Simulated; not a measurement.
# PtS2 (1T sheet): how robust is the cRPA U?

What does U in PtS2 (1T sheet) depend on besides the window?

Calculated with an electronic-structure code; constrained RPA on PBEsol, plane waves, PAW.

## (1) Starting point

The cell holds 3 atoms: 1 Pt and 2 S. Its edges and angles: a = 3.536 Å, b = 3.536 Å, c = 29.688 Å, α = 90.0°, β = 90.0°, γ = 120.0°. Vacuum lies along c.

The structure was relaxed with PBEsol. The structure was generated from a model, not taken from a measurement. The runs that relaxed it are not among those shown. The program's search for lower electronic states was switched off, so nothing shows that the state found is the lowest. Spin-orbit coupling is left out unless a step names it. The default PAW set here is soft_2. Its files were made with PBE. The Coulomb interaction is cut off across the vacuum.

## (2) Base: Pt t2g + anion p, bands v9 to v1, 6×6×1 mesh, medium accuracy

Constrained RPA screens the interaction with every transition except those inside the target bands, which a later many-body model would treat itself.

Contents of input.yaml:

```yaml
crystal:
  lattice:
    - [0.0, 2.50030696, 2.50030696]
    - [2.50030696, -2.50030696, 0.0]
    - [17.14028275, 17.14028275, -17.14028275]
  atoms:
    - { symbol: Pt, position: [0.0, 0.0, 0.3190518394] }
    - { symbol: S, position: [0.3333333333, 0.6666666667, 0.3600431717] }
    - { symbol: S, position: [0.6666666667, 0.3333333333, 0.2780605071] }
  periodic: [true, true, false]
kpoints:
  mp_grid: { grid: [12, 12, 1] }
hamiltonian:
  xc: pbesol
scf:
  occupations: { method: gaussian, width: 0.08 }
  n_extra_bands: 19
  max_iter: 150
  lower_state_search: "off"
output:
  crpa:
    kmesh: [6, 6, 1]
    target_bands: [v9, v1]
    projections:
      - { species: Pt, l: d, shell: 5, orbitals: [dxz, dyz, dxy] }
      - { species: S, l: p, shell: 3 }
  local_orbitals:
    kmesh: [12, 12, 1]
    orbitals:
      - { species: Pt, l: d, shell: 5, orbitals: [dxz, dyz, dxy] }
      - { species: S, l: p, shell: 3 }
    window: { bands: [v9, v1] }
    seedname: lo
```

The run is started by

```console
$ dft run input.yaml --threads 4 --pin off --max-ram 14745MiB --backend cpu --events-out ev --progress --plain --runs-dir out
```

Numbers of over 12 decimals in the logs are rounded to 6 here.

Output:

```text
scf.n_extra_bands = 19 over 15 filled bands (N_el = 30.0): the run solves 34 bands
Engine: dft, aarch64-unknown-linux-gnu
Pseudopotentials: kind: paw
Pseudopotential: Pt, paw, valence charge 18, recommended cutoff 420 eV (normal), Pt.paw
Pseudopotential: S, paw, valence charge 6, recommended cutoff 420 eV (normal), S.paw
Functional definition: PBEsol
  exchange = pbesol_x
  correlation = pbesol_c
Crystal: 3 atoms, lattice volume = 321.459 Å³
Basis set: ecut = 420 eV, 6225 PW (Γ)
Bands: 34, of which v1, the nominal top of the filled ones, is band 15 counted from 1 (14 counted from 0)
Symmetry: 12 space group operations
Space group: P-3m1 (ITA 164), of the structure as read, at distance tolerance 6.9e-5 Å
k-points: 19 of 144
Non-local potential: Pt, projectors of the file, l = 0: 3, l = 1: 2, l = 2: 2, l = 3: 1
Non-local potential: S, projectors of the file, l = 0: 2, l = 1: 2, l = 2: 2
PAW form: soft (Blöchl's): semilocal exchange-correlation on the pseudo side does not see the compensation charge
PAW frozen core: Pt, regenerated for the run's functional, and the local potential with it (the file was generated under x = pbe(κ = 0.804, μ = 0.219515), c = pbe(β = 0.066725))
PAW frozen core: S, regenerated for the run's functional, and the local potential with it (the file was generated under x = pbe(κ = 0.804, μ = 0.219515), c = pbe(β = 0.066725))
PAW one-centre angular grid: Pt, 590 points (default); XC on 64 Gauss nodes
PAW one-centre angular grid: S, 110 points (default); XC on 64 Gauss nodes
Initial density: superposition of atomic densities (neutral atoms: chi_scale 0, normalization atom), corrected by the library's trained network
Initial wavefunctions: pseudopotential atomic-orbital guess
Functional: x = pbesol(κ = 0.804, μ = 0.123457), c = pbesol(β = 0.046)
SCF iter   1: F=—  HF=-14154.822130 eV  |F-HF|=—  |Δ(HF+E_count)|=         —  Δρ=1.87e-3  dr2=1.86e-2  ethr=1.77e-3  ⟨swp⟩=11.5  Hψ=5257  notcnv=0  defer=154
preconditioner: auto → none  [insulator: Δε(μ)=1.761 eV  Ē_g=14.085 eV  σ=0.080 eV  W_gap=1.00  n_scr=16 (ndim 8)  ℏωp=9.7 eV  f_vac=0.789  D(μ)=0.00/eV (n_scr^D=0)  ε∞_Penn≈1.5]
SCF iter   2: F=—  HF=-14154.821367 eV  |F-HF|=—  |Δ(HF+E_count)|=   7.63e-4  Δρ=1.76e-3  dr2=1.74e-2  ethr=6.21e-5  ⟨swp⟩=3.4  Hψ=1283  notcnv=0  defer=216
SCF iter   3: F=—  HF=-14154.818392 eV  |F-HF|=—  |Δ(HF+E_count)|=   2.97e-3  Δρ=6.48e-4  dr2=1.56e-3  ethr=5.81e-5  ⟨swp⟩=2.1  Hψ=562  notcnv=0  defer=216
SCF iter   4: F=—  HF=-14154.818514 eV  |F-HF|=—  |Δ(HF+E_count)|=   1.21e-4  Δρ=2.25e-4  dr2=8.55e-5  ethr=5.20e-6  ⟨swp⟩=3.4  Hψ=829  notcnv=0  defer=216
SCF iter   5: F=—  HF=-14154.818580 eV  |F-HF|=—  |Δ(HF+E_count)|=   6.62e-5  Δρ=6.91e-5  dr2=1.45e-5  ethr=2.85e-7  ⟨swp⟩=3.2  Hψ=906  notcnv=0  defer=222
[...]
Free energy (F): -14154.818582 eV
Harris-Foulkes:  -14154.818582 eV  (|F-HF|=2.28e-9)
Internal energy: -14154.818582 eV  (E = F + TS)
E sigma→0 (E₀):  -14154.818582 eV
Fermi energy:    -5.457434 eV
--- Per-component energies (eV) ---
  E_band       = -810.884645
  E_kinetic    = 850.370647
  E_local      = -50294.681769  (includes V_loc(G=0)·N_el)
  E_nonlocal   = 258.607318
  E_hartree    = 24575.981961
  E_xc         = -452.277514
  E_vxc        = -476.709497  (∫ρ·V_xc dr)
  E_paw        = -10484.042350  (= ΣΔE_a)
  E_vpaw       = -300.425577  (= ΣTr[D̂ρ^β])
  E_aug_tail   = 0.000180  (compensation charges beyond the density's cutoff)
  E_ewald      = 21390.812065
  E_core_change = 0.410880  (= ΣΔE_core)
  E_smearing   = -0.000000  (= −TS)
  E_closure    = -0.000000  (closes the sum)
  Σ components = -14154.818582   (vs F -14154.818582, Δ=0.00e0)
--- Band table (eV; the first three rows and the last of 19) ---
  k-point 0: bands = [... 11 lower, -7.1476, -7.0737, -6.6378, -6.6378, -3.0327, -3.0327, -0.8459 (-0.8462°), -0.6556 (-0.6560°), ... 15 higher]
  k-point 1: bands = [... 11 lower, -7.5679, -6.9296, -6.5940, -6.4445, -3.4945, -3.1611, -0.6363 (-0.6367°), -0.4004 (-0.4018°), ... 15 higher]
  k-point 2: bands = [... 11 lower, -8.1259, -6.6335, -6.5741, -6.3792, -4.2856, -3.3980, -0.1511 (-0.1522°), 0.0073 (0.0044°), ... 15 higher]
  k-point 18: bands = [... 11 lower, -8.9501, -8.7076, -7.0927, -7.0927, -4.1730, -4.1730, 0.6065, 2.6399, ... 15 higher]
  ° read free of the cell's end (the report's vacuum.weakly_bound_levels)
  °? not known for the slab's own: over its row's bound_up_to_ev there, or no deeper under its free states than its continued_xc_part_ev in size
--- cRPA (band scheme, projected local orbitals): target bands 7..15 (1-based), 9 Wannier function(s), 6×6×1 mesh, 30 bands' worth read of 35 solved, ecut_chi 136.0 eV, v(q+G=0) probe_charge, pair densities all_electron ---
  χ-basis size per q: N_G = 1146..1174
  window electrons = 18.0000, filled by tetrahedron_uncorrected; constrained ε̄⁻¹(q = 0, 0) head = 0.520171; min gauge Gram eig = 0.2560
  Kanamori averages over each shell's own Wannier functions (sites counted from 0, functions from 1):
  Each shell's averages of U are screened by what lies outside the whole window alone: parameters of one model of all the shells.
    Site 0, 5D, 3 of 5 d orbitals (Wannier functions 1, 2, 3; wannier90's mr 2, 3, 5):
      screened: U = 3.5541 eV, U' = 2.6415 eV, J = 0.4387 eV
      screened, to within: U = 1.1e-2 eV, U' = 1.1e-2 eV, J = 7.1e-4 eV
      bare: V = 15.1428 eV, V' = 13.8568 eV, J = 0.6274 eV
    Site 1, 3P, 3 of 3 p orbitals (Wannier functions 4, 5, 6; wannier90's mr 1, 2, 3):
      screened: U = 2.9263 eV, U' = 2.0435 eV, J = 0.2910 eV
      screened, to within: U = 6.1e-3 eV, U' = 6.1e-3 eV, J = 6.9e-4 eV
      bare: V = 11.0150 eV, V' = 9.1660 eV, J = 0.5276 eV
    Site 2, 3P, 3 of 3 p orbitals (Wannier functions 7, 8, 9; wannier90's mr 1, 2, 3):
      screened: U = 2.9263 eV, U' = 2.0435 eV, J = 0.2910 eV
      screened, to within: U = 6.1e-3 eV, U' = 6.1e-3 eV, J = 6.9e-4 eV
      bare: V = 11.0150 eV, V' = 9.1660 eV, J = 0.5276 eV
  Hermiticity witness max|P − P†| over intra, direct and exchange elements: 1.33e-14 eV (screened), 1.11e-16 eV (bare)
  Reality witness max|Im| over intra, direct and exchange elements: 3.07e-12 eV (screened), 1.12e-11 eV (bare)
[key lines of the parts left out:]
SCF converged after 7 iterations
```

The job ended after 5.5 min (4 threads of Arm Neoverse V1, shared host; peak memory 1.8 GiB).

The column dr2 measures how far the density is from self-consistency, as an energy; F and HF (Harris–Foulkes) agree once it is small.

Numbers from this step:

* U: 3.554 eV
* U prime (inter-orbital): 2.642 eV
* J: 0.4387 eV
* bare V: 15.14 eV
* bare J: 0.6274 eV
* stated bound on U: 0.01029 eV
* U over bare V: 0.2347
* electrons in the window: 18
* head of the constrained inverse dielectric matrix: 0.5202
* least eigenvalue of the projection's overlap: 0.2560
* target functions: 9
* bands in the sums: 30
* r.m.s. miss of the model bands: 0.001552 eV
* width of the target bands: 6.600 eV
* weight of the projected orbitals in the window: 0.9355

On the Pt t2g shell, screening brings the on-site interaction from 15.1 eV down to U = 3.55 eV.

## (3) Changed: 9×9×1 mesh

Edit input.yaml of step 2 so:

```diff
@@ -21,3 +21,3 @@
   crpa:
-    kmesh: [6, 6, 1]
+    kmesh: [9, 9, 1]
     target_bands: [v9, v1]
@@ -26,8 +26 @@
       - { species: S, l: p, shell: 3 }
-  local_orbitals:
-    kmesh: [12, 12, 1]
-    orbitals:
-      - { species: Pt, l: d, shell: 5, orbitals: [dxz, dyz, dxy] }
-      - { species: S, l: p, shell: 3 }
-    window: { bands: [v9, v1] }
-    seedname: lo
```

Output:

```text
[...]
Crystal: 3 atoms, lattice volume = 321.459 Å³
Basis set: ecut = 420 eV, 6225 PW (Γ)
Bands: 34, of which v1, the nominal top of the filled ones, is band 15 counted from 1 (14 counted from 0)
Symmetry: 12 space group operations
[...]
k-points: 19 of 144
[...]
SCF iter   1: F=—  HF=-14154.822130 eV  |F-HF|=—  |Δ(HF+E_count)|=         —  Δρ=1.87e-3  dr2=1.86e-2  ethr=1.77e-3  ⟨swp⟩=11.5  Hψ=5257  notcnv=0  defer=154
[...]
SCF iter   7: F=-14154.818582 eV  HF=-14154.818582 eV  |F-HF|=2.28e-9  |Δ(HF+E_count)|=   4.73e-7  Δρ=4.06e-6  dr2=3.28e-8  ethr=3.33e-10  ⟨swp⟩=22.4  Hψ=6073  notcnv=0
SCF 1 converged in 7 iterations: F = -14154.818582 eV  dr2 = 3.28e-8
[...]
NSCF: frozen V_eff on 12 k-points
[...]
cRPA screening: q 1/81
cRPA screening: q 2/81
cRPA screening: q 6/81 (q-point 3)
cRPA screening: q 10/81 (q-point 4)
cRPA screening: q 14/81 (q-point 5)
[...]
k-point 18: bands = [... 11 lower, -8.9501, -8.7076, -7.0927, -7.0927, -4.1730, -4.1730, 0.6065, 2.6399, ... 15 higher]
  ° read free of the cell's end (the report's vacuum.weakly_bound_levels)
[...]
χ-basis size per q: N_G = 1139..1186
[...]
Site 0, 5D, 3 of 5 d orbitals (Wannier functions 1, 2, 3; wannier90's mr 2, 3, 5):
      screened: U = 3.5482 eV, U' = 2.6357 eV, J = 0.4386 eV
      screened, to within: U = 1.1e-2 eV, U' = 1.1e-2 eV, J = 6.9e-4 eV
      bare: V = 15.1368 eV, V' = 13.8509 eV, J = 0.6274 eV
    Site 1, 3P, 3 of 3 p orbitals (Wannier functions 4, 5, 6; wannier90's mr 1, 2, 3):
      screened: U = 2.9142 eV, U' = 2.0298 eV, J = 0.2910 eV
      screened, to within: U = 5.8e-3 eV, U' = 5.8e-3 eV, J = 6.6e-4 eV
      bare: V = 11.0056 eV, V' = 9.1538 eV, J = 0.5274 eV
    Site 2, 3P, 3 of 3 p orbitals (Wannier functions 7, 8, 9; wannier90's mr 1, 2, 3):
      screened: U = 2.9142 eV, U' = 2.0298 eV, J = 0.2910 eV
      screened, to within: U = 5.8e-3 eV, U' = 5.8e-3 eV, J = 6.6e-4 eV
      bare: V = 11.0056 eV, V' = 9.1538 eV, J = 0.5274 eV
[...]
[key lines of the parts left out:]
SCF converged after 7 iterations
Free energy (F): -14154.818582 eV
Fermi energy:    -5.457434 eV
```

Elapsed: 22 min, on 4 threads; peak memory 2 GiB.

This step gave:

```yaml
u: 3.548 eV
u_prime_inter_orbital: 2.636 eV
j: 0.4386 eV
bare_v: 15.14 eV
bare_j: 0.6274 eV
stated_bound_on_u: 0.01022 eV
u_over_bare_v: 0.2344
electrons_in_the_window: 18
head_of_the_constrained_inverse_dielectric_matrix: 0.5217
least_eigenvalue_of_the_projection_s_overlap: 0.2560
target_functions: 9
bands_in_the_sums: 30
width_of_the_target_bands: 6.600 eV
weight_of_the_projected_orbitals_in_the_window: 0.9355
```

On the Pt t2g shell, screening brings the on-site interaction from 15.1 eV down to U = 3.55 eV.

## (4) Changed: 3×3×1 mesh

Edit input.yaml of step 3 so:

```diff
@@ -21,3 +21,3 @@
   crpa:
-    kmesh: [9, 9, 1]
+    kmesh: [3, 3, 1]
     target_bands: [v9, v1]
```

Output:

```text
[...]
Crystal: 3 atoms, lattice volume = 321.459 Å³
Basis set: ecut = 420 eV, 6225 PW (Γ)
Bands: 34, of which v1, the nominal top of the filled ones, is band 15 counted from 1 (14 counted from 0)
Symmetry: 12 space group operations
[...]
k-points: 19 of 144
[...]
screened: U = 3.2248 eV, U' = 2.3528 eV, J = 0.2872 eV
      screened, to within: U = 8.0e-3 eV, U' = 8.0e-3 eV, J = 8.3e-4 eV
      bare: V = 11.0893 eV, V' = 9.2713 eV, J = 0.5156 eV
    Site 2, 3P, 3 of 3 p orbitals (Wannier functions 7, 8, 9; wannier90's mr 1, 2, 3):
      screened: U = 3.2248 eV, U' = 2.3528 eV, J = 0.2872 eV
      screened, to within: U = 8.0e-3 eV, U' = 8.0e-3 eV, J = 8.3e-4 eV
      bare: V = 11.0893 eV, V' = 9.2713 eV, J = 0.5156 eV
[...]
[key lines of the parts left out:]
SCF converged after 7 iterations
Free energy (F): -14154.818582 eV
Fermi energy:    -5.457434 eV
```

Elapsed: 48 s, on 4 threads; peak memory 1.7 GiB.

This step gave:

- U: 3.814 eV
- U prime (inter-orbital): 2.901 eV
- J: 0.4382 eV
- bare V: 15.19 eV
- bare J: 0.6267 eV
- stated bound on U: 0.01177 eV
- U over bare V: 0.2511
- electrons in the window: 18
- head of the constrained inverse dielectric matrix: 0.5708
- least eigenvalue of the projection's overlap: 0.2560
- target functions: 9
- bands in the sums: 30
- width of the target bands: 6.600 eV
- weight of the projected orbitals in the window: 0.9355

On the Pt t2g shell, screening brings the on-site interaction from 15.2 eV down to U = 3.81 eV.

## (5) Changed: accuracy high

Edit input.yaml of step 4 so:

```diff
@@ -21,3 +21,3 @@
   crpa:
-    kmesh: [3, 3, 1]
+    kmesh: [6, 6, 1]
     target_bands: [v9, v1]
@@ -26 +26,2 @@
       - { species: S, l: p, shell: 3 }
+    accuracy: high
```

Output:

```text
[...]
Crystal: 3 atoms, lattice volume = 321.459 Å³
Basis set: ecut = 420 eV, 6225 PW (Γ)
Bands: 34, of which v1, the nominal top of the filled ones, is band 15 counted from 1 (14 counted from 0)
Symmetry: 12 space group operations
[...]
k-points: 19 of 144
[...]
screened: U = 2.9268 eV, U' = 2.0438 eV, J = 0.2911 eV
      screened, to within: U = 4.3e-4 eV, U' = 4.3e-4 eV, J = 5.0e-5 eV
      bare: V = 11.0150 eV, V' = 9.1660 eV, J = 0.5276 eV
    Site 2, 3P, 3 of 3 p orbitals (Wannier functions 7, 8, 9; wannier90's mr 1, 2, 3):
      screened: U = 2.9268 eV, U' = 2.0438 eV, J = 0.2911 eV
      screened, to within: U = 4.3e-4 eV, U' = 4.3e-4 eV, J = 5.0e-5 eV
      bare: V = 11.0150 eV, V' = 9.1660 eV, J = 0.5276 eV
[...]
[key lines of the parts left out:]
SCF converged after 7 iterations
Free energy (F): -14154.818582 eV
Fermi energy:    -5.457434 eV
```

Elapsed: 9.3 min, on 4 threads; peak memory 2 GiB.

This step gave:

```yaml
u: 3.555 eV
u_prime_inter_orbital: 2.642 eV
j: 0.4388 eV
bare_v: 15.14 eV
bare_j: 0.6274 eV
stated_bound_on_u: 6.75e-4 eV
u_over_bare_v: 0.2348
electrons_in_the_window: 18
head_of_the_constrained_inverse_dielectric_matrix: 0.5202
least_eigenvalue_of_the_projection_s_overlap: 0.2560
target_functions: 9
bands_in_the_sums: 30
width_of_the_target_bands: 6.600 eV
weight_of_the_projected_orbitals_in_the_window: 0.9355
```

On the Pt t2g shell, screening brings the on-site interaction from 15.1 eV down to U = 3.56 eV.

(Continued in part 2 of 2.)

[Paths, hosts, dates, memory and timing lines, banners, echoed tables and standing remarks are left out of the program output.]

[Logs are printed without paths, hosts, clocks, repeated set-up lines and the standing remarks that a program may print on its own settings, such as how far it seeks lower states.]

[Runs of the session that timed out or met a known fault of the program may be left out.]

[Hosts, paths, dates, database ids (printed as entryN), source tags and the programs' standing remarks are cut or masked in the printed files.]
